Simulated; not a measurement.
# Pt(100) / 5.0 Å / 3 layers Rh(100) / 4.5 Å / Pt(100): current against voltage

Aim: the current through Pt(100) / 5.0 Å / 3 layers Rh(100) / 4.5 Å / Pt(100) against voltage, with the density solved under bias.

Program: an electronic-structure code. Level of theory: plane-wave DFT, PBE, PAW files; density and current solved under bias between two reservoirs (Landauer), atoms on ideal sites; PAW set soft_1. Results are calculated unless marked as measured.

## (1) The structure

The cell holds 29 atoms: 26 Pt and 3 Rh. Its edges and angles: a = 2.773 Å, b = 2.773 Å, c = 74.138 Å, α = 90.0°, β = 90.0°, γ = 90.0°. It derives from Pt and Rh. Regions: left lead, 13 atoms (13 Pt); right lead, 13 atoms (13 Pt); film, 3 atoms (3 Rh). Vacuum lies along c.

## (2) With a voltage probe of 100 meV

The density is solved on a 7×7 mesh with one point along the slab's normal, since vacuum closes the cell; the transmission takes a finer 14×14 mesh, because tunnelling weighs small parts of the zone. The current is taken at 300 K, and the energy step of 0.036 eV resolves that Fermi function; the density is filled with the wider smearing of 0.1 eV, which the coarser mesh needs. The outer part of each lead acts as a reservoir. The middle film gets a voltage probe: a level width of 0.1 eV and a Fermi level of its own, at which no net current enters it.

input.yaml reads:

```yaml
crystal:
  lattice:
    - [2.7731313745, 0.0, 0.0]
    - [0.0, 2.7731313745, 0.0]
    - [0.0, 0.0, 74.137969239]
  atoms:
    - { symbol: Pt, position: [0.0, 0.0, 0.094418556] }
    - { symbol: Pt, position: [0.5, 0.5, 0.1208678912] }
    - { symbol: Pt, position: [0.0, 0.0, 0.1473172264] }
    - { symbol: Pt, position: [0.5, 0.5, 0.1737665616] }
    - { symbol: Pt, position: [0.0, 0.0, 0.2002158968] }
    - { symbol: Pt, position: [0.5, 0.5, 0.226665232] }
    - { symbol: Pt, position: [0.0, 0.0, 0.2531145672] }
    - { symbol: Pt, position: [0.5, 0.5, 0.2795639024] }
    - { symbol: Pt, position: [0.0, 0.0, 0.3060132377] }
    - { symbol: Pt, position: [0.5, 0.5, 0.3324625729] }
    - { symbol: Pt, position: [0.0, 0.0, 0.3589119081] }
    - { symbol: Pt, position: [0.5, 0.5, 0.3853612433] }
    - { symbol: Pt, position: [0.0, 0.0, 0.4118105785] }
    - { symbol: Rh, position: [0.5, 0.5, 0.4792524042] }
    - { symbol: Rh, position: [0.0, 0.0, 0.5033720913] }
    - { symbol: Rh, position: [0.5, 0.5, 0.5274917784] }
    - { symbol: Pt, position: [0.0, 0.0, 0.5881894215] }
    - { symbol: Pt, position: [0.5, 0.5, 0.6146387567] }
    - { symbol: Pt, position: [0.0, 0.0, 0.6410880919] }
    - { symbol: Pt, position: [0.5, 0.5, 0.6675374271] }
    - { symbol: Pt, position: [0.0, 0.0, 0.6939867623] }
    - { symbol: Pt, position: [0.5, 0.5, 0.7204360976] }
    - { symbol: Pt, position: [0.0, 0.0, 0.7468854328] }
    - { symbol: Pt, position: [0.5, 0.5, 0.773334768] }
    - { symbol: Pt, position: [0.0, 0.0, 0.7997841032] }
    - { symbol: Pt, position: [0.5, 0.5, 0.8262334384] }
    - { symbol: Pt, position: [0.0, 0.0, 0.8526827736] }
    - { symbol: Pt, position: [0.5, 0.5, 0.8791321088] }
    - { symbol: Pt, position: [0.0, 0.0, 0.905581444] }
kpoints:
  mp_grid: { grid: [7, 7, 1] }
hamiltonian:
  xc: pbe
  pseudopotentials: { kind: paw, paw: { folder: soft_1 } }
scf:
  occupations: { method: fermi_dirac, width: 0.1 }
  max_iter: 80
output:
  current_voltage:
    leads: [[5, 7], [21, 23]]
    bias: [0.5]
    kmesh: [14, 14]
    de: 0.036
    electrode_ends: [12, 16]
    voltage_probe: { sites: [13, 15], broadening: 0.1 }
  write_potential: true
  write_density: true
  volumetric_format: npy
```

Launch:

```sh
dft run input.yaml --threads 4 --pin off --max-ram 15360MiB --backend cpu --events-out ev --progress --plain --runs-dir out
```

Numbers of over 12 decimals in the logs are rounded to 6 here.

The program printed:

```text
Engine: dft, x86_64-unknown-linux-gnu
Pseudopotentials: kind: paw
Pseudopotential: Pt, paw, valence charge 18, recommended cutoff 420 eV (normal), soft_1/Pt.paw
Pseudopotential: Rh, paw, valence charge 17, recommended cutoff 420 eV (normal), soft_1/Rh.paw
Functional definition: PBE
  parameter kappa = 0.804
  parameter beta = 0.066725
  exchange = pbe_x(kappa = kappa, mu = beta*pi^2/3)
  correlation = pbe_c(beta = beta)
Crystal: 29 atoms, lattice volume = 570.140 Å³
Basis set: ecut = 420 eV, 11331 PW (Γ)
Bands: 312, of which v1, the nominal top of the filled ones, is band 260 counted from 1 (259 counted from 0)
Symmetry: 8 space group operations
Space group: P4mm (ITA 99), of the structure as read, at distance tolerance 8.3e-5 Å
k-points: 10 of 49
Non-local potential: Pt, projectors of the file, l = 0: 3, l = 1: 2, l = 2: 2, l = 3: 1
Non-local potential: Rh, projectors of the file, l = 0: 3, l = 1: 2, l = 2: 2, l = 3: 1
PAW form: soft (Blöchl's): semilocal exchange-correlation on the pseudo side does not see the compensation charge
PAW one-centre angular grid: Pt, 590 points (default); XC on 64 Gauss nodes
PAW one-centre angular grid: Rh, 590 points (default); XC on 64 Gauss nodes
Initial wavefunctions: pseudopotential atomic-orbital guess
Functional: x = pbe(κ = 0.804, μ = 0.219515), c = pbe(β = 0.066725)
SCF iter   1: F=—  HF=-344859.180363 eV  |F-HF|=—  |Δ(HF+E_count)|=         —  Δρ=9.60e-2  dr2=2.04e3  ethr=3.10e-3  ⟨swp⟩=6.2  Hψ=11416  notcnv=0  defer=134
preconditioner: auto → LDOS  [metal: Δε(μ)=0.016 eV  Ē_g=7.797 eV  σ=0.100 eV  W_gap=0.04  n_scr=202 (ndim 8)  ℏωp=26.3 eV  f_vac=0.204  D(μ)=44.91/eV (n_scr^D=560)  β→1.0]
SCF iter   2: F=—  HF=-344860.157740 eV  |F-HF|=—  |Δ(HF+E_count)|=   9.77e-1  Δρ=1.12e-1  dr2=3.88e3  ethr=3.10e-3  ⟨swp⟩=3.1  Hψ=7637  notcnv=0  defer=236
SCF iter   3: F=—  HF=-344846.185015 eV  |F-HF|=—  |Δ(HF+E_count)|=    1.40e1  Δρ=1.77e-2  dr2=9.08e1  ethr=3.10e-3  ⟨swp⟩=2.8  Hψ=6303  notcnv=0  defer=253
SCF iter   4: F=—  HF=-344846.032790 eV  |F-HF|=—  |Δ(HF+E_count)|=   1.52e-1  Δρ=8.23e-3  dr2=1.55e1  ethr=3.10e-3  ⟨swp⟩=1.9  Hψ=3190  notcnv=0  defer=242
SCF iter   5: F=—  HF=-344845.994366 eV  |F-HF|=—  |Δ(HF+E_count)|=   3.84e-2  Δρ=2.92e-3  dr2=1.58e-1  ethr=2.98e-3  ⟨swp⟩=1.3  Hψ=3365  notcnv=0  defer=237
SCF iter   6: F=—  HF=-344845.928494 eV  |F-HF|=—  |Δ(HF+E_count)|=   6.59e-2  Δρ=1.38e-3  dr2=6.85e-2  ethr=3.05e-5  ⟨swp⟩=2.6  Hψ=4813  notcnv=0  defer=237
SCF iter   7: F=—  HF=-344845.927061 eV  |F-HF|=—  |Δ(HF+E_count)|=   1.43e-3  Δρ=3.47e-4  dr2=1.01e-2  ethr=1.32e-5  ⟨swp⟩=1.5  Hψ=3008  notcnv=0  defer=237
SCF iter   8: F=—  HF=-344845.927233 eV  |F-HF|=—  |Δ(HF+E_count)|=   1.72e-4  Δρ=1.50e-4  dr2=9.84e-4  ethr=1.94e-6  ⟨swp⟩=2.1  Hψ=4087  notcnv=0  defer=233
SCF iter   9: F=—  HF=-344845.927238 eV  |F-HF|=—  |Δ(HF+E_count)|=   5.38e-6  Δρ=5.68e-5  dr2=8.39e-5  ethr=1.90e-7  ⟨swp⟩=2.0  Hψ=4071  notcnv=0  defer=233
SCF iter  10: F=—  HF=-344845.925476 eV  |F-HF|=—  |Δ(HF+E_count)|=   1.76e-3  Δρ=3.02e-5  dr2=7.33e-5  ethr=1.62e-8  ⟨swp⟩=2.1  Hψ=5065  notcnv=0  defer=233
SCF iter  11: F=—  HF=-344845.925476 eV  |F-HF|=—  |Δ(HF+E_count)|=   9.76e-7  Δρ=1.25e-5  dr2=4.30e-6  ethr=1.41e-8  ⟨swp⟩=1.2  Hψ=2884  notcnv=0  defer=233
SCF iter  12: F=—  HF=-344845.925475 eV  |F-HF|=—  |Δ(HF+E_count)|=   6.15e-8  Δρ=4.42e-6  dr2=2.97e-7  ethr=8.29e-10  ⟨swp⟩=1.9  Hψ=3712  notcnv=0  defer=233
SCF iter  13: F=-344845.925475 eV  HF=-344845.925475 eV  |F-HF|=5.90e-8  |Δ(HF+E_count)|=   1.26e-8  Δρ=1.87e-6  dr2=6.19e-8  ethr=1.93e-11  ⟨swp⟩=12.3  Hψ=11975  notcnv=0
SCF 1 converged in 13 iterations: F = -344845.925475 eV  dr2 = 6.19e-8
  greatest PAW one-centre occupation: 1.000 electrons in one spin orbital (limit 2), on the Pt atom at site 6 (counted from 0), in its partial waves of l = 0
bias +0 V, iteration  1: dr2 2.87e-1 eV, mean Fermi level 16.3800 eV
bias +0 V, iteration  2: dr2 1.64e-2 eV, mean Fermi level 16.3783 eV
bias +0 V, iteration  3: dr2 3.31e-3 eV, mean Fermi level 16.3806 eV
bias +0 V, iteration  4: dr2 5.64e-4 eV, mean Fermi level 16.3809 eV
bias +0 V, iteration  5: dr2 1.70e-4 eV, mean Fermi level 16.3814 eV
bias +0 V, iteration  6: dr2 1.22e-5 eV, mean Fermi level 16.3812 eV
bias +0 V, iteration  7: dr2 4.00e-6 eV, mean Fermi level 16.3811 eV
bias +0 V, iteration  8: dr2 5.90e-7 eV, mean Fermi level 16.3811 eV
bias +0 V, iteration  9: dr2 3.95e-8 eV, mean Fermi level 16.3811 eV
transmission: 209 of 2088 steps passed
transmission: 420 of 2088 steps passed
[...]
transmission: 2088 of 2088 steps passed
bias +0.5 V, iteration  1: dr2 2.88e3 eV, mean Fermi level 16.4217 eV
bias +0.5 V, iteration  2: dr2 5.07e2 eV, mean Fermi level 16.4044 eV
bias +0.5 V, iteration  3: dr2 1.05e1 eV, mean Fermi level 16.3878 eV
bias +0.5 V, iteration  4: dr2 4.10e-1 eV, mean Fermi level 16.3928 eV
bias +0.5 V, iteration  5: dr2 5.57e-2 eV, mean Fermi level 16.3926 eV
bias +0.5 V, iteration  6: dr2 5.81e-3 eV, mean Fermi level 16.3933 eV
bias +0.5 V, iteration  7: dr2 1.80e-3 eV, mean Fermi level 16.3932 eV
bias +0.5 V, iteration  8: dr2 1.04e-4 eV, mean Fermi level 16.3933 eV
bias +0.5 V, iteration  9: dr2 2.02e-4 eV, mean Fermi level 16.3932 eV
bias +0.5 V, iteration 10: dr2 5.54e-7 eV, mean Fermi level 16.3932 eV
bias +0.5 V, iteration 11: dr2 1.16e-6 eV, mean Fermi level 16.3932 eV
bias +0.5 V, iteration 12: dr2 6.37e-7 eV, mean Fermi level 16.3932 eV
bias +0.5 V, iteration 13: dr2 3.84e-8 eV, mean Fermi level 16.3932 eV
transmission: 209 of 2088 steps passed
transmission: 420 of 2088 steps passed
[...]
transmission: 2088 of 2088 steps passed
bias +0.5 V, iteration  1: dr2 6.41e0 eV, mean Fermi level 16.3829 eV
bias +0.5 V, iteration  2: dr2 3.26e-1 eV, mean Fermi level 16.3871 eV
bias +0.5 V, iteration  3: dr2 4.30e-2 eV, mean Fermi level 16.3841 eV
bias +0.5 V, iteration  4: dr2 1.39e-4 eV, mean Fermi level 16.3852 eV
bias +0.5 V, iteration  5: dr2 3.93e-5 eV, mean Fermi level 16.3850 eV
bias +0.5 V, iteration  6: dr2 3.71e-5 eV, mean Fermi level 16.3852 eV
bias +0.5 V, iteration  7: dr2 3.98e-6 eV, mean Fermi level 16.3851 eV
bias +0.5 V, iteration  8: dr2 4.33e-6 eV, mean Fermi level 16.3851 eV
bias +0.5 V, iteration  9: dr2 2.64e-7 eV, mean Fermi level 16.3851 eV
bias +0.5 V, iteration 10: dr2 4.53e-8 eV, mean Fermi level 16.3851 eV
transmission: 209 of 2088 steps passed
transmission: 420 of 2088 steps passed
[...]
transmission: 2088 of 2088 steps passed
bias +0.5 V, iteration  1: dr2 1.92e0 eV, mean Fermi level 16.3908 eV
bias +0.5 V, iteration  2: dr2 1.43e-1 eV, mean Fermi level 16.3883 eV
bias +0.5 V, iteration  3: dr2 7.11e-3 eV, mean Fermi level 16.3902 eV
bias +0.5 V, iteration  4: dr2 2.08e-5 eV, mean Fermi level 16.3894 eV
bias +0.5 V, iteration  5: dr2 2.37e-5 eV, mean Fermi level 16.3895 eV
bias +0.5 V, iteration  6: dr2 7.17e-5 eV, mean Fermi level 16.3893 eV
bias +0.5 V, iteration  7: dr2 1.69e-6 eV, mean Fermi level 16.3894 eV
bias +0.5 V, iteration  8: dr2 1.15e-7 eV, mean Fermi level 16.3894 eV
bias +0.5 V, iteration  9: dr2 3.12e-7 eV, mean Fermi level 16.3894 eV
bias +0.5 V, iteration 10: dr2 9.22e-9 eV, mean Fermi level 16.3894 eV
transmission: 209 of 2088 steps passed
transmission: 420 of 2088 steps passed
[...]
transmission: 2088 of 2088 steps passed
WARN: The output density's exchange-correlation potential varies sharply where the density is thin. Do not read a vacuum level from v_tot or v_xc, or from such a field of the output density. On a cell that repeats whose density bears no net charge and no dipole along the vacuum's axis use v_es (v_loc + v_h of the components); under efield.dipole_correction with no amplitude use v_es + v_field, which holds any externa [...]
SCF converged after 13 iterations
Free energy (F): -344845.925475 eV
Harris-Foulkes:  -344845.925475 eV  (|F-HF|=5.90e-8)
Internal energy: -344844.281255 eV  (E = F + TS)
E sigma→0 (E₀):  -344845.103365 eV
Entropy (-TS):   -1.644221 eV (-56.697 meV/atom)
Fermi energy:    16.375553 eV
--- Per-component energies (eV) ---
  E_band       = -7116.404160
  E_kinetic    = 17130.139255
  E_local      = -779023.427353  (includes V_loc(G=0)·N_el)
  E_nonlocal   = 6200.805411
  E_hartree    = 382753.886999
  E_xc         = -6640.093375
  E_vxc        = -7807.448028  (∫ρ·V_xc dr)
  E_paw        = -257392.164915  (= ΣΔE_a)
  E_vpaw       = -9124.264708  (= ΣTr[D̂ρ^β])
  E_aug_tail   = 0.029318  (compensation charges beyond the density's cutoff)
  E_ewald      = 292126.543406
  E_smearing   = -1.644221  (= −TS)
  E_closure    = 0.000000  (closes the sum)
  Σ components = -344845.925475   (vs F -344845.925475, Δ=0.00e0)
--- Band table (eV; the first three rows and the last of 10) ---
  k-point 0: bands = [... 256 lower, 15.9285, 15.9983, 15.9985, 16.0202, 16.0650, 16.1625, 16.1627, 16.2854, ... 48 higher]
  k-point 1: bands = [... 256 lower, 15.6825, 15.7488, 15.9055, 15.9193, 15.9198, 16.0462, 16.0472, 16.1213, ... 48 higher]
  k-point 2: bands = [... 256 lower, 15.8960, 15.9585, 15.9805, 16.0813, 16.0817, 16.0876, 16.1681, 16.1689, ... 48 higher]
  k-point 9: bands = [... 256 lower, 16.9901, 17.0064, 17.0074, 17.1211, 17.3330, 17.3337, 17.4150, 18.1902, ... 48 higher]
--- Current–voltage curve ---
  leads      : [5, 7] from 7.00 to 30.53 and [21, 23] from 43.61 to 67.14 Å, reservoirs outside 21.97 and 52.16
  electrodes : end at 30.53 and 43.61 Å
  density    : 318 bands, filled at a thermal energy of 1.000e-1 eV; current at 300 K
  bias (V)   current (A)   every other point   every other energy   edges, levels   drop (V)   electrons moved   misfit (meV)   iterations
        +0      0.0000e0            0.0000e0             0.0000e0        0.0000e0     +0.000            0.00e0           36.7   9
      +0.5     2.1282e-6           2.3789e-6            2.1326e-6       8.6780e-9     +0.493           6.07e-3           37.0   33
  At 0 V the conductance is 3.7923e-6 S, 4.9313e13 S/m².
```

It took 16 min on 4 threads of AMD EPYC 9R14 (Zen 4), shared host; peak memory 4.4 GiB.

In the SCF lines HF is the Harris–Foulkes energy and dr2 the Hartree energy of the density residual, in eV; the loop may stop once dr2 is under the threshold and the program's other checks hold. Hψ counts applications of the Hamiltonian.

Numbers from this step:

```
free energy                               : -344845.9255 eV
energy at zero smearing                   : -344845.1034 eV
Fermi energy                              : 16.38 eV
conductance at 0 V                        : 4.93e13 S/m²
conductance at 0 V per cell               : 0.04894 G₀
current at 0.5 V                          : 2.13e-6 A
voltage drop at 0.5 V                     : 0.4932 V
cell area                                 : 7.690 Å²
I/V at the lowest positive bias, per cell : 0.05493 G₀
```

Cell area 7.690 Å². Current through one cell, I against bias:

| bias (V) | current through one cell, I (μA) |
| --- | --- |
| 0.000 | 0 |
| 0.500 | 2.13 |

Curves for up to five of the biases; the window between the two Fermi levels is ±V/2. The transmission per spin, zone mean by energy, zero at the mean Fermi level; read off at these points:

| energy (eV) | 0 V | 0.5 V |
| --- | --- | --- |
| -0.540 | - | 0.00610 |
| -0.504 | - | 0.00671 |
| -0.468 | - | 0.00699 |
| -0.432 | - | 0.00775 |
| -0.396 | - | 0.00879 |
| -0.360 | - | 0.0102 |
| -0.324 | - | 0.0121 |
| -0.288 | 0.0105 | 0.0132 |
| -0.252 | 0.0125 | 0.0136 |
| -0.216 | 0.0128 | 0.0136 |
| -0.180 | 0.0132 | 0.0132 |
| -0.144 | 0.0131 | 0.0121 |
| -0.108 | 0.0126 | 0.0125 |
| -0.072 | 0.0124 | 0.0136 |
| -0.036 | 0.0121 | 0.0131 |
| 0.000 | 0.0121 | 0.0140 |
| 0.036 | 0.0127 | 0.0144 |
| 0.072 | 0.0131 | 0.0139 |
| 0.108 | 0.0138 | 0.0136 |
| 0.144 | 0.0102 | 0.0129 |
| 0.180 | 0.0133 | 0.0125 |
| 0.216 | 0.0127 | 0.0114 |
| 0.252 | 0.0120 | 0.0107 |
| 0.288 | 0.0117 | 0.0130 |
| 0.324 | - | 0.0139 |
| 0.360 | - | 0.0147 |
| 0.396 | - | 0.0151 |
| 0.432 | - | 0.0154 |
| 0.468 | - | 0.0150 |
| 0.504 | - | 0.0145 |
| 0.540 | - | 0.0138 |

Open channels of the leads at 0 V, zone mean against energy, zero at the Fermi level:

| energy (eV) | channels left | channels right |
| --- | --- | --- |
| -0.288 | 2.39 | 2.39 |
| -0.252 | 2.53 | 2.53 |
| -0.216 | 2.45 | 2.45 |
| -0.180 | 2.51 | 2.51 |
| -0.144 | 2.51 | 2.51 |
| -0.108 | 2.27 | 2.27 |
| -0.072 | 2.12 | 2.12 |
| -0.036 | 1.95 | 1.95 |
| 0.000 | 1.99 | 1.99 |
| 0.036 | 1.80 | 1.80 |
| 0.072 | 1.54 | 1.54 |
| 0.108 | 1.31 | 1.31 |
| 0.144 | 1.33 | 1.33 |
| 0.180 | 1.23 | 1.23 |
| 0.216 | 1.23 | 1.23 |
| 0.252 | 1.15 | 1.15 |
| 0.288 | 1.17 | 1.17 |

Hartree potential energy less that at 0 V, planar mean, 0.5 V against z:

| z (Å) | Hartree potential energy less that at 0 V, planar mean, 0.5 V (eV) |
| --- | --- |
| 0.0 | 0.0100 |
| 2.5 | 0.123 |
| 5.0 | 0.232 |
| 7.5 | 0.258 |
| 10.0 | 0.258 |
| 12.5 | 0.258 |
| 15.0 | 0.257 |
| 17.5 | 0.255 |
| 20.0 | 0.254 |
| 22.5 | 0.256 |
| 25.0 | 0.256 |
| 27.5 | 0.254 |
| 30.0 | 0.253 |
| 32.5 | 0.159 |
| 35.0 | -0.0799 |
| 37.5 | -0.0747 |
| 40.0 | -0.0773 |
| 42.5 | -0.225 |
| 45.0 | -0.236 |
| 47.5 | -0.240 |
| 50.0 | -0.238 |
| 52.5 | -0.237 |
| 55.0 | -0.239 |
| 57.5 | -0.240 |
| 60.0 | -0.240 |
| 62.5 | -0.241 |
| 65.0 | -0.241 |
| 67.5 | -0.242 |
| 70.0 | -0.177 |
| 72.5 | -0.0641 |

The biased cycles converged, and the potential of a lead differs from one period to the next by at most 37 meV, within some hundredths of an eV as wanted.

By hand: at 0.5 V the transmission averages 0.0131 per spin between −V/2 and V/2, so I ≈ G0 T V = 7.748×10⁻⁵ S × 0.0131 × 0.5 V = 5.1e-7 A, against 2.1e-6 A from the program's sum. The listed transmission is the coherent part alone; the rest of the current passes by way of the voltage probe.

[end of part 1 of 2]

[Logs are printed without paths, hosts, clocks, repeated set-up lines and the standing remarks that a program may print on its own settings, such as how far it seeks lower states.]

[Hosts, paths, dates, database ids (printed as entryN), source tags and the programs' standing remarks are cut or masked in the printed files.]
